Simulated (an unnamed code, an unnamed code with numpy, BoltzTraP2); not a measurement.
# Band extrema and thermoelectric coefficients of NaTlF2 (invented, CuAu-ordered zincblende type), part 2 of 3

How do electrons and holes move in NaTlF2 (invented, CuAu-ordered zincblende type)? Find the band edges, their curvature and the transport coefficients against doping.

unnamed code; DFT LDA, scalar-relativistic, plane waves, PAW.

So far, gap on the ground-state mesh (eV): step 2 (a first look on a coarse mesh) 1.58; step 3 (rough relaxation) 2.32; step 4 (relaxation) 2.19; step 5 (tight relaxation) 2.16; step 7 (effective masses) 2.16.

### Step 8. Boltzmann transport at constant relaxation time

The bands are interpolated by star functions and summed on a fine mesh. With rigid bands and one relaxation time τ, the Seebeck coefficient is free of τ and the conductivities scale with it.

This step: DFT LDA, scalar-relativistic, plane waves, PAW (unnamed code with numpy post-processing).

Numbers from this step:

```
hole density-of-states mass at 300 K     : 1.54 m_e, all valleys
electron density-of-states mass at 300 K : 1.71 m_e, all valleys; rough where light
gap used                                 : 2.164 eV
```

Rigid bands, constant relaxation time; rows that the mesh does not resolve are left out; y agrees with x. Transport, by row, the first 40 of 48 rows:

```
T (K)  doping (cm^-3, + holes)  mu - E_VBM (eV)  S x (uV/K)  S z (uV/K)  sigma/tau x (1/(Ω m s))  sigma/tau z (1/(Ω m s))  kappa_e/tau x (W/(m K s))  kappa_e/tau z (W/(m K s))  S² sigma/tau x (W/(m K² s))  S² sigma/tau z (W/(m K² s))  R_H, B along z (cm³/C)  Lorenz number (1e-8 V²/K²)  conductivity mass (m_e)  minority/majority carriers  mean S with tau ~ 1/DOS (uV/K)
  300                 -1.00e21            2.358       -59.1       -23.7                  5.61e19                  5.27e18                    3.85e14                    3.42e13                      1.96e11                       2.97e9                -0.00356                        2.28                    0.719                    1.20e-41                             -38
  300                 -3.00e20             2.25      -111.7       -89.9                  1.70e19                  2.41e18                    1.12e14                    1.33e13                      2.13e11                      1.95e10                 -0.0117                        2.17                    0.696                    2.50e-39                             -73
  300                 -1.00e20            2.194      -183.2        -167                  5.68e18                  8.86e17                    3.49e13                    4.57e12                      1.91e11                      2.47e10                 -0.0349                        2.03                     0.69                    6.60e-38                          -138.8
  300                 -3.00e19            2.152      -277.2        -263                  1.70e18                  2.74e17                    1.01e13                    1.36e12                      1.31e11                      1.90e10                  -0.116                        1.94                    0.688                    1.10e-36                          -228.9
  300                 -1.00e19            2.121        -369      -355.3                  5.69e17                  9.22e16                    3.31e12                    4.51e11                      7.74e10                      1.16e10                  -0.348                        1.92                    0.687                    1.10e-35                          -319.1
  300                 -3.00e18            2.088      -471.7      -458.2                  1.71e17                  2.78e16                    9.88e11                    1.35e11                      3.80e10                       5.83e9                   -1.16                        1.91                    0.687                    1.30e-34                          -421.2
  300                 -1.00e18             2.06        -566      -552.6                  5.69e16                  9.26e15                    3.29e11                    4.50e10                      1.82e10                       2.83e9                   -3.48                         1.9                    0.687                    1.20e-33                          -515.4
  300                 -1.00e17                2      -764.3      -750.9                  5.69e15                  9.26e14                    3.29e10                     4.50e9                       3.32e9                       5.22e8                   -34.8                         1.9                    0.687                    1.20e-31                          -713.6
  300                  1.00e17           0.1595       751.5       720.8                  3.18e15                  4.82e14                    1.83e10                     1.85e9                       1.79e9                       2.51e8                    62.6                        1.88                     1.24                    1.20e-31                           690.7
  300                  1.00e18           0.0998       553.2       522.5                  3.18e16                  4.82e15                    1.83e11                    1.85e10                       9.72e9                       1.31e9                    6.26                        1.88                     1.24                    1.20e-33                           492.6
  300                  3.00e18            0.071         459       428.1                  9.52e16                  1.44e16                    5.50e11                    5.53e10                      2.01e10                       2.64e9                    2.09                        1.88                     1.24                    1.30e-34                           398.5
  300                  1.00e19           0.0387       356.6       325.1                  3.17e17                  4.75e16                    1.84e12                    1.84e11                      4.03e10                       5.03e9                   0.626                        1.89                     1.24                    1.10e-35                           296.7
  300                  3.00e19           0.0068       265.9       232.7                  9.46e17                  1.38e17                    5.56e12                    5.43e11                      6.69e10                       7.50e9                   0.208                        1.92                     1.25                    1.10e-36                           207.3
  300                  1.00e20          -0.0358       174.7       135.5                  3.10e18                  4.16e17                    1.88e13                    1.70e12                      9.45e10                       7.63e9                  0.0625                        1.99                     1.28                    6.30e-38                             120
  300                  3.00e20          -0.0918       106.7        53.9                  8.89e18                  9.06e17                    5.57e13                    4.18e12                      1.01e11                       2.63e9                  0.0208                        2.06                     1.36                    2.40e-39                            64.3
  300                  1.00e21          -0.2002          46          -8                  2.63e19                  1.10e18                    1.75e14                    7.25e12                      5.57e10                     70800000                  0.0062                        2.21                     1.57                    1.10e-41                            33.5
  600                 -1.00e21            2.347      -105.4       -67.9                  5.55e19                  4.83e18                    6.88e14                    6.33e13                      6.17e11                      2.23e10                -0.00357                        2.07                    0.729                    2.90e-21                             -77
  600                 -3.00e20            2.224      -185.4      -146.1                  1.69e19                  2.00e18                    2.01e14                    1.89e13                      5.80e11                      4.26e10                 -0.0118                        1.96                    0.709                    1.00e-19                          -138.5
  600                 -1.00e20            2.148      -270.7      -234.4                  5.64e18                  7.29e17                    6.57e13                    6.30e12                      4.14e11                      4.01e10                 -0.0353                        1.91                    0.704                    1.40e-18                          -218.6
  600                 -3.00e19            2.078      -370.9      -335.9                  1.70e18                  2.26e17                    1.95e13                    1.89e12                      2.33e11                      2.55e10                  -0.117                        1.89                    0.702                    1.80e-17                          -316.8
  600                 -1.00e19            2.019      -464.5      -429.9                  5.65e17                  7.59e16                    6.48e12                    6.29e11                      1.22e11                      1.40e10                  -0.352                        1.88                    0.701                    1.60e-16                          -409.8
  600                 -3.00e18            1.956      -567.8      -533.4                  1.70e17                  2.28e16                    1.94e12                    1.89e11                      5.47e10                       6.50e9                   -1.17                        1.88                    0.701                    1.90e-15                            -513
  600                 -1.00e18            1.899      -662.4        -628                  5.65e16                  7.62e15                    6.47e11                    6.29e10                      2.48e10                       3.00e9                   -3.52                        1.88                    0.701                    1.70e-14                          -607.5
  600                 -1.00e17             1.78      -860.8      -826.4                  5.65e15                  7.62e14                    6.47e10                     6.29e9                       4.19e9                       5.20e8                   -35.2                        1.88                    0.701                    1.70e-12                          -805.8
  600                  1.00e17           0.3784       845.6       784.3                  2.92e15                  3.06e14                    2.97e10                     1.53e9                       2.09e9                       1.88e8                    62.8                        1.65                     1.37                    1.70e-12                           788.4
  600                  1.00e18           0.2592       647.2       585.8                  2.92e16                  3.05e15                    2.97e11                    1.53e10                      1.23e10                       1.05e9                    6.28                        1.65                     1.37                    1.70e-14                             590
  600                  3.00e18           0.2022       552.6       491.2                  8.77e16                  9.14e15                    8.90e11                    4.58e10                      2.68e10                       2.21e9                    2.09                        1.65                     1.37                    1.90e-15                           495.6
  600                  1.00e19           0.1392       449.3       387.6                  2.92e17                  3.02e16                    2.96e12                    1.52e11                      5.89e10                       4.54e9                   0.628                        1.65                     1.38                    1.60e-16                           392.6
  600                  3.00e19           0.0802       355.8       293.2                  8.73e17                  8.84e16                    8.89e12                    4.51e11                      1.10e11                       7.60e9                   0.209                        1.66                     1.38                    1.80e-17                           300.1
  600                  1.00e20           0.0106       255.7       190.3                  2.88e18                  2.71e17                    2.95e13                    1.45e12                      1.88e11                       9.81e9                  0.0628                        1.67                      1.4                    1.40e-18                           203.6
  600                  3.00e20          -0.0659       169.8        98.1                  8.35e18                  6.39e17                    8.78e13                    3.91e12                      2.41e11                       6.15e9                  0.0209                        1.73                     1.46                    1.00e-19                           127.1
  600                  1.00e21          -0.1919        85.7         6.2                  2.51e19                  9.97e17                    2.90e14                    9.12e12                      1.85e11                     38500000                 0.00621                        1.92                     1.65                    2.70e-21                            61.9
  900                 -1.00e21            2.328      -140.6      -116.5                  5.49e19                  4.61e18                    9.50e14                    9.95e13                      1.09e12                      6.26e10                -0.00358                        1.94                    0.739                    2.70e-14                          -111.1
  900                 -3.00e20            2.183      -231.5      -194.7                  1.67e19                  1.70e18                    2.77e14                    2.82e13                      8.95e11                      6.46e10                 -0.0119                        1.84                    0.723                    5.80e-13                          -187.8
  900                 -1.00e20            2.082      -321.6      -283.5                  5.58e18                  6.09e17                    9.15e13                    9.18e12                      5.77e11                      4.89e10                 -0.0355                        1.81                    0.718                    6.40e-12                          -273.2
  900                 -3.00e19            1.983      -423.6      -385.3                  1.68e18                  1.87e17                    2.73e13                    2.73e12                      3.01e11                      2.78e10                  -0.118                         1.8                    0.717                    7.70e-11                          -373.6
  900                 -1.00e19            1.896      -517.8      -479.4                  5.59e17                  6.29e16                    9.10e12                    9.08e11                      1.50e11                      1.45e10                  -0.355                         1.8                    0.716                    7.00e-10                          -467.2
  900                 -3.00e18            1.802      -621.3        -583                  1.68e17                  1.89e16                    2.73e12                    2.72e11                      6.47e10                       6.43e9                   -1.18                         1.8                    0.716                     7.90e-9                          -570.6
  900                 -1.00e18            1.717        -716      -677.6                  5.59e16                  6.31e15                    9.09e11                    9.07e10                      2.87e10                       2.90e9                   -3.55                         1.8                    0.716                     7.10e-8                          -665.2
  900                 -1.00e17            1.538      -914.3        -876                  5.59e15                  6.31e14                    9.11e10                     9.08e9                       4.67e9                       4.84e8                   -35.5                         1.8                    0.716                     7.10e-6                          -863.6
```

Mean of the diagonal. Seebeck coefficient against p-type doping:

```
p-type doping (cm^-3)  300 K (μV/K)  600 K (μV/K)  900 K (μV/K)
               1.0e17           741           825           868
               1.0e18           543           627           670
               3.0e18           449           532           575
               1.0e19           346           429           472
               3.0e19           255           335           377
               1.0e20           162           234           274
               3.0e20          89.1           146           183
               1.0e21            28          59.2          87.5
```

Table of density of states by energy, zero at the valence-band maximum; read off at these points:

```
energy (eV)  density of states (states/eV/cell)
      -1.50                                0.74
      -1.40                                1.23
      -1.30                                1.40
      -1.20                                1.54
      -1.10                                1.88
      -1.06                                2.10
      -1.00                                2.06
      -0.90                                1.98
      -0.80                                1.67
      -0.70                                1.33
      -0.60                                1.06
      -0.50                               0.928
      -0.40                               0.779
      -0.30                               0.691
      -0.20                               0.575
      -0.10                               0.398
       0.00                               0.033
       0.10                                   0
       0.20                                   0
       0.30                                   0
       0.40                                   0
       0.50                                   0
       0.60                                   0
       0.70                                   0
       0.80                                   0
       0.90                                   0
       1.00                                   0
       1.10                                   0
       1.20                                   0
       1.30                                   0
       1.40                                   0
       1.50                                   0
       1.60                                   0
       1.70                                   0
       1.80                                   0
       1.90                                   0
       2.00                                   0
       2.10                                   0
       2.20                                0.23
       2.30                               0.484
       2.40                               0.769
       2.50                               0.798
       2.60                               0.824
       2.70                               0.935
       2.80                               0.986
       2.90                                1.04
       3.00                                1.11
       3.10                                1.20
       3.20                                1.29
       3.30                                1.26
       3.40                                1.29
       3.50                                1.44
       3.60                                1.62
```

Settings: bands on 16×16×10 points, 1708 star functions (5 a point), sums on 90×90×60; no shift of the gap.

The thermal density-of-states mass of electrons, 1.7 mₑ, agrees with 1.7 mₑ from the curvature and the valley count.

Measured cost of this study's runs, whether or not they are used above (unnamed code, LDA, NaTlF2, 4 atoms, cutoff 420 eV), all on 2 threads of Arm Neoverse V2, shared host:

| run | k-mesh | dense mesh | runs | wall time |
| --- | --- | --- | --- | --- |
| SCF | 4×4×4 | – | 1 | 1.4 s |
| cell relaxation | 6×6×4 | – | 1 | 16 s |
| cell relaxation | 8×8×6 | – | 2 | 32 to 35 s each |
| SCF, dense-mesh levels and bands, from a saved state | 8×8×6 | 16×16×10 | 1 | 23 s |
| SCF and states at listed k-points, from a saved state | 8×8×6 | – | 1 | 15 s |

(Continued in part 3 of 3.)

[Launcher and loader lines and one remark on files are left out of these logs.]

[Logs are printed without paths, hosts, clocks, repeated set-up lines and the standing remarks that a program may print on its own settings, such as how far it seeks lower states.]

[Hosts, paths, dates, database ids (printed as entryN), source tags and the programs' standing remarks are cut or masked in the printed files.]
